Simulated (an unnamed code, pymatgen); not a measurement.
# What does NaCu2Se2 look like in a diffractometer?

```cif
data_sample
_cell_length_a 5.37201
_cell_length_b 5.37314
_cell_length_c 13.08648
_cell_angle_alpha 90.0000
_cell_angle_beta 90.0000
_cell_angle_gamma 90.0000
_space_group_name_H-M_alt 'Fmmm'
_space_group_IT_number 69
loop_
_space_group_symop_operation_xyz
  'x,y,z'
  '-x,-y,-z'
  '-x,-y,z'
  'x,y,-z'
  'x,-y,-z'
  '-x,y,z'
  '-x,y,-z'
  'x,-y,z'
  'x+1/2,y,z+1/2'
  '-x+1/2,-y,-z+1/2'
  '-x+1/2,-y,z+1/2'
  'x+1/2,y,-z+1/2'
  'x+1/2,-y,-z+1/2'
  '-x+1/2,y,z+1/2'
  '-x+1/2,y,-z+1/2'
  'x+1/2,-y,z+1/2'
  'x+1/2,y+1/2,z'
  '-x+1/2,-y+1/2,-z'
  '-x+1/2,-y+1/2,z'
  'x+1/2,y+1/2,-z'
  'x+1/2,-y+1/2,-z'
  '-x+1/2,y+1/2,z'
  '-x+1/2,y+1/2,-z'
  'x+1/2,-y+1/2,z'
  'x,y+1/2,z+1/2'
  '-x,-y+1/2,-z+1/2'
  '-x,-y+1/2,z+1/2'
  'x,y+1/2,-z+1/2'
  'x,-y+1/2,-z+1/2'
  '-x,y+1/2,z+1/2'
  '-x,y+1/2,-z+1/2'
  'x,-y+1/2,z+1/2'
loop_
_atom_site_label
_atom_site_type_symbol
_atom_site_fract_x
_atom_site_fract_y
_atom_site_fract_z
_atom_site_occupancy
  Se1 Se 0.500000 0.000000 0.36612 1
  Cu1 Cu 0.750000 0.250000 0.250000 1
  Na1 Na 0.500000 0.000000 0.000000 1
```

The structure is made up (other elements in a known structure type) and was relaxed with DFT (PBEsol) in that symmetry; it need not be stable.

Q: Which lines appear with Cu Kα (mean) X-rays, λ = 1.54184 Å between 5° and 70°, and how strong are they (lines of intensity 0.1 or more; isotropic B of 1.05 Å² (Se), 0.91 Å² (Cu) and 1.15 Å² (Na))?

```csv
2θ (°),d (Å),I,hkl
13.533,6.5432,100.0,002
24.398,3.6484,38.7,111
31.221,2.8648,71.2,113
33.351,2.6866,1.2,020
33.358,2.6860,1.2,200
36.142,2.4852,21.0,022
36.149,2.4848,21.0,202
41.398,2.1811,1.3,006
41.916,2.1553,12.8,115
43.592,2.0762,40.4,024
43.598,2.0760,40.4,204
47.890,1.8995,42.3,220
49.999,1.8242,12.4,222
54.165,1.6933,12.3,026
54.170,1.6932,12.3,206
54.456,1.6850,3.6,131
54.466,1.6847,3.6,311
54.722,1.6774,8.0,117
56.234,1.6358,11.0,008
58.278,1.5832,9.9,133
58.287,1.5830,9.9,313
65.121,1.4324,1.1,226
65.496,1.4251,2.8,135
65.505,1.4250,2.8,315
66.976,1.3972,0.1,028
66.981,1.3971,0.1,208
69.179,1.3580,0.1,119
```

The strongest lines are 002 at 13.53°, 113 at 31.22° and 220 at 47.89°. Calculated with pymatgen: kinematic powder X-ray diffraction, neutral independent atoms without anomalous dispersion, Lorentz-polarisation factor of an unpolarised beam without monochromator.

Intensity goes as |F|² × multiplicity × Lorentz-polarisation factor, with F = Σ f exp(−B s²) × Σ exp 2πi(hx + ky + lz) over the elements, s = sin θ/λ (f in electrons):

| hkl | s (Å⁻¹) | Se: f·T × phase sum | Cu: f·T × phase sum | Na: f·T × phase sum | abs F | m | LP | I |
| --- | --- | --- | --- | --- | --- | --- | --- | --- |
| 002 | 0.076 | 32.21 × (-0.89) | 27.64 × (-8.00) | 10.07 × (4.00) | 209.6 | 2 | 141.1 | 100.0 |
| 022 | 0.201 | 25.80 × (-0.89) | 22.66 × (8.00) | 7.93 × (4.00) | 190.0 | 4 | 18.1 | 21.0 |
| 111 | 0.137 | 29.19 × (5.33) | 25.40 × (0.00) | 9.02 × (-4.00) | 119.6 | 8 | 41.9 | 38.7 |

For 002, |F| is 40 % of what all atoms in phase would give; for 111 it is 25 %.

Predict the lines for neutrons of λ = 2.41 Å, 5° to 90° (lines of intensity 1 or more), with isotropic B of 0.87 Å² (Se), 0.91 Å² (Cu) and 1.21 Å² (Na).

```tsv
2θ (°)	d (Å)	I	hkl
21.224	6.5432	79.0	002
38.572	3.6484	26.7	111
43.224	3.2716	1.3	004
49.747	2.8648	93.8	113
53.298	2.6866	1.3	020
53.311	2.6860	1.3	200
58.007	2.4852	38.8	022
58.018	2.4848	38.8	202
67.074	2.1811	2.2	006
67.985	2.1553	25.9	115
70.954	2.0762	71.3	024
70.964	2.0760	71.3	204
78.748	1.8995	100.0	220
82.687	1.8242	28.7	222
```

The strongest lines are 220 at 78.75°, 113 at 49.75° and 002 at 21.22°. Calculated with pymatgen: kinematic powder neutron diffraction, constant wavelength, bound coherent scattering lengths of natural elements, Lorentz factor 1/(sin² θ cos θ), nuclear scattering alone.

Scattering powers: Se Z = 34, b = 7.97 fm, Cu Z = 29, b = 7.718 fm and Na Z = 11, b = 3.63 fm.

Measured cost of the runs behind these results (NaCu2Se2), all on 4 threads of Arm Neoverse V2, shared host:

| program | run | level | atoms | k-mesh | cutoff | wall time |
| --- | --- | --- | --- | --- | --- | --- |
| pymatgen | X-ray powder pattern | – | – | – | – | 1.1 s |
| pymatgen | neutron powder pattern | – | – | – | – | 1.1 s |
| unnamed code | cell relaxation | PBEsol, spin-polarised | 5 | 7×7×7 | 420 eV | 56 s |

[Logs are printed without paths, hosts, clocks, repeated set-up lines and the standing remarks that a program may print on its own settings, such as how far it seeks lower states.]

[A formula made up here can match a known compound.]
